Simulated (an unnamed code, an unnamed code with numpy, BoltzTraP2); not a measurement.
**Cd2SeS (invented, CuAu-ordered zincblende type): deformation potentials from strained cells**

Aim: how do the band edges of Cd2SeS (invented, CuAu-ordered zincblende type) move and split under small strains? The cell was relaxed beforehand at this level; its volume lies 3.4 % over that of the starting entry.

Program: the unnamed code. Level of theory: DFT PBE, scalar-relativistic, plane waves, PAW. Results are calculated unless marked as measured.

Report form: the programs' logs are mostly left out.

## (1) The structure

The structure is tetragonal, space group P-4m2 (No. 115). The conventional cell has a = 4.288 Å, b = 4.288 Å, c = 6.054 Å, α = 90.00°, β = 90.00°, γ = 90.00°. Nearest to S lie 4 Cd at 2.58 Å. Se has 4 Cd at 2.67 Å nearest. Nearest to Cd lie 2 S at 2.58 Å and 2 Se at 2.67 Å. Farther neighbours and most contacts between anions are not listed.

## (2) Tight relaxation

The runs that follow take small differences, which need a base closer to rest than an ordinary relaxation gives.

Input file input.yaml:

```yaml
crystal:
  lattice:
    - [4.2875434936, 0.0, 0.0]
    - [0.0, 4.2875434936, 0.0]
    - [0.0, 0.0, 6.0543511772]
  atoms:
    - { symbol: S, position: [0.0, 0.0, 0.0] }
    - { symbol: Se, position: [0.5, 0.5, 0.5] }
    - { symbol: Cd, position: [0.0, 0.5, 0.2379895253] }
    - { symbol: Cd, position: [0.5, 0.0, 0.7620104747] }
kpoints:
  mp_grid: { grid: [6, 6, 6] }
hamiltonian:
  xc: pbe
scf:
  occupations: { method: fixed }
output:
  forces: true
  stress: true
  eigenvalues: true
relax:
  adjacent_minimum: "off"
  f_tol: 0.001
  max_steps: 60
  cell: { stress_tol: 0.01 }
```

Run with:

```
$ dft run input.yaml --threads 2 --pin off --max-ram 5120MiB --backend cpu --events-out ev --progress --plain --runs-dir out
```

Elapsed: 27 s, on 2 threads of Arm Neoverse V1, shared host; peak memory 0.44 GiB.

Little changed from the start: no atom moved by 0.005 Å and no cell edge by 0.1 %.

This step gave:

| Property | Result |
| --- | --- |
| free energy | -22882.5988 eV |
| pressure | -0.001126 GPa |
| energy per atom | -5720.6497 eV |
| volume per atom | 27.83 Å³ |
| VBM k | 0, 0, 0 |
| CBM k | 0, 0, 0 |
| gap on the ground-state mesh | 0.7106 eV |
| direct gap on the ground-state mesh | 0.7106 eV |

## (3) Effective masses

The curvature is taken from levels at small steps around each extremum, in 13 directions and at two step lengths.

Input file input.yaml:

```yaml
crystal:
  lattice:
    - [4.2870995595, 0.0, 0.0]
    - [0.0, 4.2870995595, 0.0]
    - [0.0, 0.0, 6.0560825748]
  atoms:
    - { symbol: S, position: [0.0, 0.0, 0.0] }
    - { symbol: Se, position: [0.5, 0.5, 0.5] }
    - { symbol: Cd, position: [0.0, 0.5, 0.2379723585] }
    - { symbol: Cd, position: [0.5, 0.0, 0.7620276415] }
kpoints:
  mp_grid: { grid: [6, 6, 6] }
hamiltonian:
  xc: pbe
scf:
  occupations: { method: gaussian, width: 0.01 }
  n_extra_bands: 10
output:
  eigenvalues: true
  eigenstates:
    kpoints:
      - [0.0, 0.0, 0.0]
      - [0.005458505, 0.0, 0.0]
      - [0.0, 0.005458505, 0.0]
      - [0.0, 0.0, 0.007710844]
      - [0.003859746, 0.003859746, 0.0]
      - [0.003859746, -0.003859746, 0.0]
      - [0.003859746, 0.0, 0.00545239]
      - [0.003859746, 0.0, -0.00545239]
      [... 151 more points cut here ...]
checkpoint:
  read: start.run
  write: ck
  compress: false
  write_wavefunctions: false
  write_every: 100000
```

The job ended after 38 s (2 threads; peak memory 0.59 GiB; 75 s of CPU time).

This step gave:

| Quantity | Value |
| --- | --- |
| free energy | -22882.5989 eV |
| gap | 0.7106 eV |
| least direct gap at the extrema | 0.7106 eV |

Principal masses from central differences at 0.008 and 0.03 1/Å; none where several bands meet, where no mass tensor could be fitted or where the gap at the point is too small for a parabola. Band extrema:

```csv
band,point,k1,k2,k3,valleys in the zone,degeneracy,E - E_VBM (eV),direct gap there (eV),m1 (m_e),m2 (m_e),m3 (m_e),DOS mass of one valley (m_e),conductivity mass (m_e),non-parabolicity (1/eV)
conduction,Γ,0,0,0,1,1,0.7106,0.7106,0.0801,0.0801,0.0826,0.0809,0.0809,1.3
valence,Γ,0,0,0,1,2,0,0.7106,-,-,-,-,-,-
valence,R,0,-0.5,-0.5,2,1,-0.4444,2.932,0.229,3.04,18.3,2.34,0.632,-
```

The refined gap is 0.711 eV, within a few meV of the value on the ground-state mesh.

## (4) Strained cell: uniform, +0.5 %

Uniform scaling of the cell gives the volume potentials and the stiffness against it.

The cell differs from the one that the last finished run ended in (a 4.287 → 4.309 Å, b 4.287 → 4.309 Å, c 6.056 → 6.086 Å).

Input file input.yaml:

```yaml
crystal:
  lattice:
    - [4.3085350573, 0.0, 0.0]
    - [0.0, 4.3085350573, 0.0]
    - [0.0, 0.0, 6.0863629877]
  atoms:
    - { symbol: S, position: [0.0, 0.0, 0.0] }
    - { symbol: Se, position: [0.5, 0.5, 0.5] }
    - { symbol: Cd, position: [0.0, 0.5, 0.2379723585] }
    - { symbol: Cd, position: [0.5, 0.0, 0.7620276415] }
kpoints:
  mp_grid: { grid: [6, 6, 4] }
hamiltonian:
  xc: pbe
scf:
  occupations: { method: gaussian, width: 0.01 }
  n_extra_bands: 8
output:
  forces: true
  stress: true
  eigenvalues: true
  eigenstates: { kpoints: [[0.0, 0.0, 0.0], [0.0, 0.0, 0.0]] }
  write_potential: true
  volumetric_format: npy
relax:
  adjacent_minimum: "off"
  f_tol: 0.002
  max_steps: 30
```

Wall time 20 s (2 threads); peak memory 0.42 GiB.

No atom moved by 0.005 Å in the relaxation.

From the run's Fermi level; bands 1 to 31 are filled. Levels at the listed points:

```csv
k1,k2,k3,band 29 (eV),band 30 (eV),band 31 (eV),band 32 (eV),band 33 (eV),band 34 (eV)
0,0,0,-0.3829,-0.3397,-0.3397,0.3396,3.091,3.574
0,0,0,-0.3829,-0.3397,-0.3397,0.3396,3.091,3.574
```

The pressure is -0.71 GPa.

## (5) Strained cell: uniform, -0.5 %

The same strain reversed: the difference of the two runs gives the linear term.

The cell differs from the one that the last finished run ended in (a 4.309 → 4.266 Å, b 4.309 → 4.266 Å, c 6.086 → 6.026 Å).

Changes to input.yaml since step 4:

```diff
@@ -2,5 +2,5 @@
   lattice:
-    - [4.3085350573, 0.0, 0.0]
-    - [0.0, 4.3085350573, 0.0]
-    - [0.0, 0.0, 6.0863629877]
+    - [4.2656640617, 0.0, 0.0]
+    - [0.0, 4.2656640617, 0.0]
+    - [0.0, 0.0, 6.0258021619]
   atoms:
```

Wall time 19 s (2 threads); peak memory 0.41 GiB; 37 s of CPU time.

Hardly anything moved in the relaxation; the energy changed by under 0.2 meV an atom.

From the run's Fermi level; bands 1 to 31 are filled. Levels at the listed points:

```csv
k1,k2,k3,band 29 (eV),band 30 (eV),band 31 (eV),band 32 (eV),band 33 (eV),band 34 (eV)
0,0,0,-0.4151,-0.371,-0.371,0.3709,3.013,3.587
0,0,0,-0.4151,-0.371,-0.371,0.3709,3.013,3.587
```

The pressure is 0.76 GPa.

## (6) Strained cell: along x, +0.5 %

A stretch along x gives the potentials and stresses for that axis.

The cell differs from the one that the last finished run ended in (a 4.266 → 4.309 Å, b 4.266 → 4.287 Å, c 6.026 → 6.056 Å).

Changes to input.yaml since step 5:

```diff
@@ -2,5 +2,5 @@
   lattice:
-    - [4.2656640617, 0.0, 0.0]
-    - [0.0, 4.2656640617, 0.0]
-    - [0.0, 0.0, 6.0258021619]
+    - [4.3085350573, 0.0, 0.0]
+    - [0.0, 4.2870995595, 0.0]
+    - [0.0, 0.0, 6.0560825748]
   atoms:
```

It took 41 s on 2 threads; peak memory 0.46 GiB; 80 s of CPU time.

Hardly anything moved in the relaxation; the energy changed by under 0.2 meV an atom.

From the run's Fermi level; bands 1 to 31 are filled. Levels at the listed points:

```csv
k1,k2,k3,band 29 (eV),band 30 (eV),band 31 (eV),band 32 (eV),band 33 (eV),band 34 (eV)
0,0,0,-0.3926,-0.3665,-0.3463,0.3463,3.054,3.565
0,0,0,-0.3926,-0.3665,-0.3463,0.3463,3.054,3.565
```

## (7) Strained cell: along x, -0.5 %

The opposite sign, so that central differences cancel the even orders.

The cell differs from the one that the last finished run ended in (a 4.309 → 4.266 Å).

Changes to input.yaml since step 6:

```diff
@@ -2,3 +2,3 @@
   lattice:
-    - [4.3085350573, 0.0, 0.0]
+    - [4.2656640617, 0.0, 0.0]
     - [0.0, 4.2870995595, 0.0]
```

Wall time 42 s (2 threads); peak memory 0.46 GiB; 83 s of CPU time.

Hardly anything moved in the relaxation; the energy changed by under 0.2 meV an atom.

From the run's Fermi level; bands 1 to 31 are filled. Levels at the listed points:

```csv
k1,k2,k3,band 29 (eV),band 30 (eV),band 31 (eV),band 32 (eV),band 33 (eV),band 34 (eV)
0,0,0,-0.416,-0.3746,-0.3538,0.3538,3.035,3.593
0,0,0,-0.416,-0.3746,-0.3538,0.3538,3.035,3.593
```

## (8) Strained cell: along z, +0.5 %

A stretch along z gives the potentials and stresses for that axis.

The cell differs from the one that the last finished run ended in (a 4.266 → 4.287 Å, c 6.056 → 6.086 Å).

Changes to input.yaml since step 7:

```diff
@@ -2,5 +2,5 @@
   lattice:
-    - [4.2656640617, 0.0, 0.0]
+    - [4.2870995595, 0.0, 0.0]
     - [0.0, 4.2870995595, 0.0]
-    - [0.0, 0.0, 6.0560825748]
+    - [0.0, 0.0, 6.0863629877]
   atoms:
```

Elapsed: 21 s, on 2 threads; peak memory 0.41 GiB; 42 s of CPU time.

From the run's Fermi level; bands 1 to 31 are filled. Levels at the listed points:

```csv
k1,k2,k3,band 29 (eV),band 30 (eV),band 31 (eV),band 32 (eV),band 33 (eV),band 34 (eV)
0,0,0,-0.4062,-0.3474,-0.3474,0.3473,3.072,3.603
0,0,0,-0.4062,-0.3474,-0.3474,0.3473,3.072,3.603
```

## (9) Strained cell: along z, -0.5 %

The cell differs from the one that the last finished run ended in (c 6.086 → 6.026 Å).

Changes to input.yaml since step 8:

```diff
@@ -4,3 +4,3 @@
     - [0.0, 4.2870995595, 0.0]
-    - [0.0, 0.0, 6.0863629877]
+    - [0.0, 0.0, 6.0258021619]
   atoms:
```

It took 15 s on 2 threads; peak memory 0.41 GiB; 29 s of CPU time.

From the run's Fermi level; bands 1 to 31 are filled. Levels at the listed points:

```csv
k1,k2,k3,band 29 (eV),band 30 (eV),band 31 (eV),band 32 (eV),band 33 (eV),band 34 (eV)
0,0,0,-0.3919,-0.3631,-0.3631,0.363,3.032,3.559
0,0,0,-0.3919,-0.3631,-0.3631,0.363,3.032,3.559
```

## (10) Deformation potentials

Levels of different cells share no zero. Differences between bands need none; single edges are taken against the potential at the nuclei and a deep semicore band.

This step: DFT PBE, scalar-relativistic, plane waves, PAW (unnamed code with numpy post-processing).

This step gave:

```
conduction volume potential             : -3.569 eV, from the deepest semicore band
valence volume potential                : -1.483 eV, from the deepest semicore band
longitudinal constants                  : 75.7, 75.7, 60.9 GPa, along x, y and z of the run's Cartesian frame, ions relaxed
modulus for uniform scaling (Voigt)     : 48.9 GPa
bulk modulus                            : 48.9 GPa
volume deformation potential of the gap : -2.085 eV, dE_gap/dlnV
pressure coefficient of the gap         : 42.7 meV/GPa
```

Central differences at +-0.005; hydro per unit volume strain; mean over a degenerate set; potential at the nuclei: smooth potential under a Gaussian of 0.2 Å, mean over atoms; neither reference gives absolute potentials; axial rows are left out, since a level close to the edge can cross it under strain. Deformation, by row:

```csv
strain,band,point,kx (Å⁻¹),ky (Å⁻¹),kz (Å⁻¹),"dE/d(strain), from the electrostatic potential at the nuclei (eV)",the same from the deepest semicore band (eV),lowest branch less the mean (eV),highest branch less the mean (eV)
hydro,conduction,Γ,0,0,0,-3.955,-3.569,-,-
hydro,valence,Γ,0,0,0,-1.87,-1.483,0,0
```

One per cent more volume, by uniform scaling, moves the gap of 0.71 eV by -21 meV.

## (11) Outcome

```
conduction volume potential             : -3.569 eV, from the deepest semicore band
valence volume potential                : -1.483 eV, from the deepest semicore band
longitudinal constants                  : 75.7, 75.7, 60.9 GPa, along x, y and z of the run's Cartesian frame, ions relaxed
modulus for uniform scaling (Voigt)     : 48.9 GPa
bulk modulus                            : 48.9 GPa
volume deformation potential of the gap : -2.085 eV, dE_gap/dlnV
pressure coefficient of the gap         : 42.7 meV/GPa
```

In words: The gap changes by -2.08 eV per unit of uniform volume strain, and by 43 meV per GPa of hydrostatic pressure. Uniform shrinking of the cell opens the gap. Differences between bands need no reference. Shifts of a single edge depend on the reference, and neither one used here is absolute. Spin–orbit coupling is left out, which can shift and split bands of the heavier elements. The structure was built on a prototype and is not known to exist; its stability against other structures was not tested.

[Launcher and loader lines and one remark on files are left out of these logs.]

[Logs are printed without paths, hosts, clocks, repeated set-up lines and the standing remarks that a program may print on its own settings, such as how far it seeks lower states.]

[Hosts, paths, dates, database ids (printed as entryN), source tags and the programs' standing remarks are cut or masked in the printed files.]
